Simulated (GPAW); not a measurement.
# A GW run on SnI2 (1T monolayer) in GPAW, with inputs changed

A base run on SnI2 (1T monolayer), then changed inputs.

Main program and level: GPAW 26.7.0; LDA and many-body steps on it, plane waves.

## Step 1: The structure

The cell holds 3 atoms: 1 Sn and 2 I. Cell: a = 4.389 Å, b = 4.389 Å, c = 14.400 Å, α = 90.0°, β = 90.0°, γ = 120.0°. Vacuum lies along c.

As a file:

```xyz
3
Lattice="4.3894 0.0000 0.0000 -2.1947 3.8013 0.0000 0.0000 0.0000 14.4000" Properties=species:S:1:pos:R:3
Sn    0.0000    0.0000    7.2000
I     0.0000    2.5342    9.0333
I     2.1947    1.2671    5.3667
```

The structure was relaxed with LDA. The runs that relaxed it are not among those shown. Spin-orbit coupling is left out unless a step names it.

## Step 2: Base

This step: GPAW 26.7.0; G0W0 on LDA, plane waves, PAW.

Now the one-shot GW correction: screening in the RPA, then the self-energy of the levels asked for.

run.py

```python
import json
import numpy as np
from gpaw.mpi import world
from gpaw.response.g0w0 import G0W0

gw = G0W0('full.gpw',
    filename='gw',
    kpts=[0, 2],
    bands=(12, 16),
    ecut=30,
    nbands=89,
    truncation='2D',
    integrate_gamma='sphere',
    q0_correction=True,
    frequencies={'type': 'nonlinear', 'domega0': 0.15, 'omega2': 15.0},
    eta=0.1,
    nblocksmax=True)
gw.calculate()
res = {mode: {k: v for k, v in r.items() if k != 'sigma_eskwn'}
       for mode, r in gw.all_results.items()}

if world.rank == 0:
    with open('result.json', 'w') as f:
        json.dump(res, f, default=lambda x: x.tolist())
```

The run is started by

```console
$ mpirun -n 16 gpaw python run.py
```

Numbers of over 12 decimals in the logs are rounded to 6 here.

The program printed:

```text
Using integrator: PointIntegrator
NonLinearFrequencyDescriptor(from 0.000 to 49.146 eV, 140 points)
Nonperiodic BCs:  [False False  True]
Using integrator: PointIntegrator
NonLinearFrequencyDescriptor(from 0.000 to 49.146 eV, 140 points)
Nonperiodic BCs:  [False False  True]
Applying analytical 2D correction to W:
    Evaluating Gamma point contribution to W on a 15x15x1 grid
  ___  _ _ _
 |   || | | |
 | | || | | |
 |__ ||_____|
 |___|

BZ k-points: Symmetries present (total): 12

  [... matrices ...]
81 k-points: 9 x 9 x 1 Monkhorst-Pack grid
12 k-points in the irreducible part of the Brillouin zone
       k-points in crystal coordinates                weights
   0:     0.00000000    0.00000000    0.00000000          1/81
   1:     0.11111111    0.00000000    0.00000000          6/81
   2:     0.22222222   -0.11111111    0.00000000          6/81
   3:     0.22222222    0.00000000    0.00000000          6/81
   4:     0.33333333   -0.11111111    0.00000000         12/81
   5:     0.33333333    0.00000000    0.00000000          6/81
   6:     0.33333333    0.33333333    0.00000000          2/81
   7:     0.44444444   -0.22222222    0.00000000          6/81
   8:     0.44444444   -0.11111111    0.00000000         12/81
   9:     0.44444444    0.00000000    0.00000000          6/81
          ...
  11:     0.44444444    0.44444444    0.00000000          6/81

Distributing spins, k-points and bands (1 x 2 x 4) over 2 processes
Number of blocks: 8

Quasi particle states:
k-points (IBZ indices): [0, 2]
Band range: (12, 16)
  [... matrices ...]
Computational parameters:
Plane wave cut-off: 30 eV
Number of bands: 89
Coulomb cutoff: 2D
Broadening: 0.1 eV

fxc modes: GW
Kernel: RPA
Using full-frequency real axis integration
Summing all q:

Calculating screened Coulomb potential
2D Coulomb truncation
NonLinearFrequencyDescriptor(from 0.000 to 49.146 eV, 140 points)
Removing empty qpoint cache files...

Calculating chi0 body with:
    Ground state adapter containing:
    Number of spins: 1
    Number of kpoints: 81
    Number of irreducible kpoints: 12
    Number of completely occupied states: 14
    Number of partially occupied states: 14
    Occupied states memory: 8.859375 M / cpu

    Linear response parametrization:
    q_c: [0.0, 0.0, 0.0]
    Number of frequency points: 140
    Planewave cutoff: 30.0
    Number of bands: 89
    Number of planewaves: 79
    Broadening (eta): 0.1
    comm.size: 16
    kncomm.size: 2
    blockcomm.size: 8

    Memory estimate of potentially large arrays:
        chi0_wGG: 1.666527 M / cpu
Integrating chi0 body.

Symmetries of q_c:
    Direct symmetries (Uq -> q): 12
    Indirect symmetries (TUq -> q): 0
In total 12 allowed symmetries.

  [... matrices ...]
12 groups of equivalent kpoints. 85.185185% reduction.

Integral kind: spectral function
Integrating chi0 head and wings.

Symmetries of q_c:
    Direct symmetries (Uq -> q): 12
    Indirect symmetries (TUq -> q): 0
In total 12 allowed symmetries.

  [... matrices ...]
12 groups of equivalent kpoints. 85.185185% reduction.

Integral kind: spectral function wings

Calculating chi0 body with:
    Ground state adapter containing:
    Number of spins: 1
    Number of kpoints: 81
    Number of irreducible kpoints: 12
    Number of completely occupied states: 14
    Number of partially occupied states: 14
    Occupied states memory: 8.859375 M / cpu

[... the further q-points ...]

Results:
f:      Occupation numbers
eps:     KS-eigenvalues [eV]
vxc:     KS vxc [eV]
exx:     Exact exchange [eV]
sigma:   Self-energies [eV]
dsigma:  Self-energy derivatives
Z:       Renormalization factors
qp:      QP-energies [eV]

k-point 0 (0): (0.000, 0.000, 0.000)                GW
band       f     eps     vxc     exx   sigma  dsigma       Z      qp
                                                                   GW
  12   1.000  -2.735 -15.016 -17.420   2.193  -0.341   0.746  -2.892
  13   1.000  -2.015 -14.618 -15.853   1.317  -0.309   0.764  -1.953
  14   0.000   0.306 -11.540  -7.501  -2.414  -0.269   0.788   1.586
  15   0.000   1.269 -12.690  -8.461  -2.372  -0.297   0.771   2.701

k-point 1 (2): (0.222, -0.111, 0.000)                GW
band       f     eps     vxc     exx   sigma  dsigma       Z      qp
                                                                   GW
  12   1.000  -2.938 -14.599 -17.083   2.212  -0.353   0.739  -3.139
  13   1.000  -1.563 -15.512 -16.759   1.431  -0.304   0.767  -1.421
  14   0.000   1.101 -12.490  -8.296  -2.399  -0.288   0.776   2.494
  15   0.000   1.274 -12.218  -8.119  -2.347  -0.288   0.777   2.635
```

It took 97 s on 16 MPI ranks of Arm Neoverse V2, shared host; peak memory 7.1 GiB; 21 min of CPU time.

This step gave:

| Property | Result |
| --- | --- |
| G0W0 gap on the points computed | 3.008 eV |
| least direct G0W0 gap on the computed points | 3.539 eV |
| Z at the valence top | 0.7672 |
| Z at the conduction bottom | 0.7880 |
| starting gap on the mesh | 1.868 eV |
| k of the valence top | 0.2222, -0.1111, 0 |
| k of the conduction bottom | 0, 0, 0 |

The gap on the mesh goes from 1.87 eV to 3.01 eV, a correction of +1.14 eV.

## Step 3: Correction for sheets without truncation

Changes to run.py since step 2:

```diff
@@ -9,5 +9,4 @@
     bands=(12, 16),
-    ecut=30,
-    nbands=89,
-    truncation='2D',
+    ecut=40,
+    nbands=138,
     integrate_gamma='sphere',
```

The run is started by

```console
$ mpirun -n 16 gpaw python run.py
```

The program printed:

```text
Using integrator: PointIntegrator
NonLinearFrequencyDescriptor(from 0.000 to 59.417 eV, 151 points)
Nonperiodic BCs:  [False False  True]
Using integrator: PointIntegrator
NonLinearFrequencyDescriptor(from 0.000 to 59.417 eV, 151 points)
Nonperiodic BCs:  [False False  True]

--- the script ended with ---
AssertionError
```

Run time: 13 s. Hardware: 16 MPI ranks; peak memory 3 GiB.

The run stopped with an error after 13 s.

The fault put into this input: correction for sheets without truncation.

## Step 4: Side by side

Times are wall times on 16 MPI ranks of Arm Neoverse V2, shared host, good to a factor of about two.

| run | mesh | bands | screening cutoff (eV) | DFT gap (eV) | gap on the mesh (eV) | direct (eV) | time |
| --- | --- | --- | --- | --- | --- | --- | --- |
| base | 9×9×1 | 89 | 30 | 1.868 | 3.008 | 3.539 | 97 s |

## Step 5: Outcome

| Quantity | Value |
| --- | --- |
| base | 3.008 eV |
| known limits | not at the basis limit; no spin-orbit coupling |

In words: Bands and cutoff are finite, so the gap is not at the basis limit. The miss can reach some tenths of an eV and take either sign; the mesh is an error of its own. These stock PAW sets were not made for GW; the filled d or f shell of I lies in the frozen core, which bears on start and correction. In the G0W0 run levels were corrected at 2 k points alone, so a gap called «on the mesh» is the least over those, and an edge elsewhere would be missed. Mesh or cutoff lie under what a gap needs, so these runs test behaviour and cost; their gaps are not to be quoted. The many-body steps are scalar-relativistic: spin-orbit coupling is not in them.

[Paths, hosts, dates, memory and timing lines, banners, echoed tables and standing remarks are left out of the program output.]

[Logs are printed without paths, hosts, clocks, repeated set-up lines and the standing remarks that a program may print on its own settings, such as how far it seeks lower states.]

[Runs of the session that timed out or met a known fault of the program may be left out.]

[Hosts, paths, dates, database ids (printed as entryN), source tags and the programs' standing remarks are cut or masked in the printed files.]
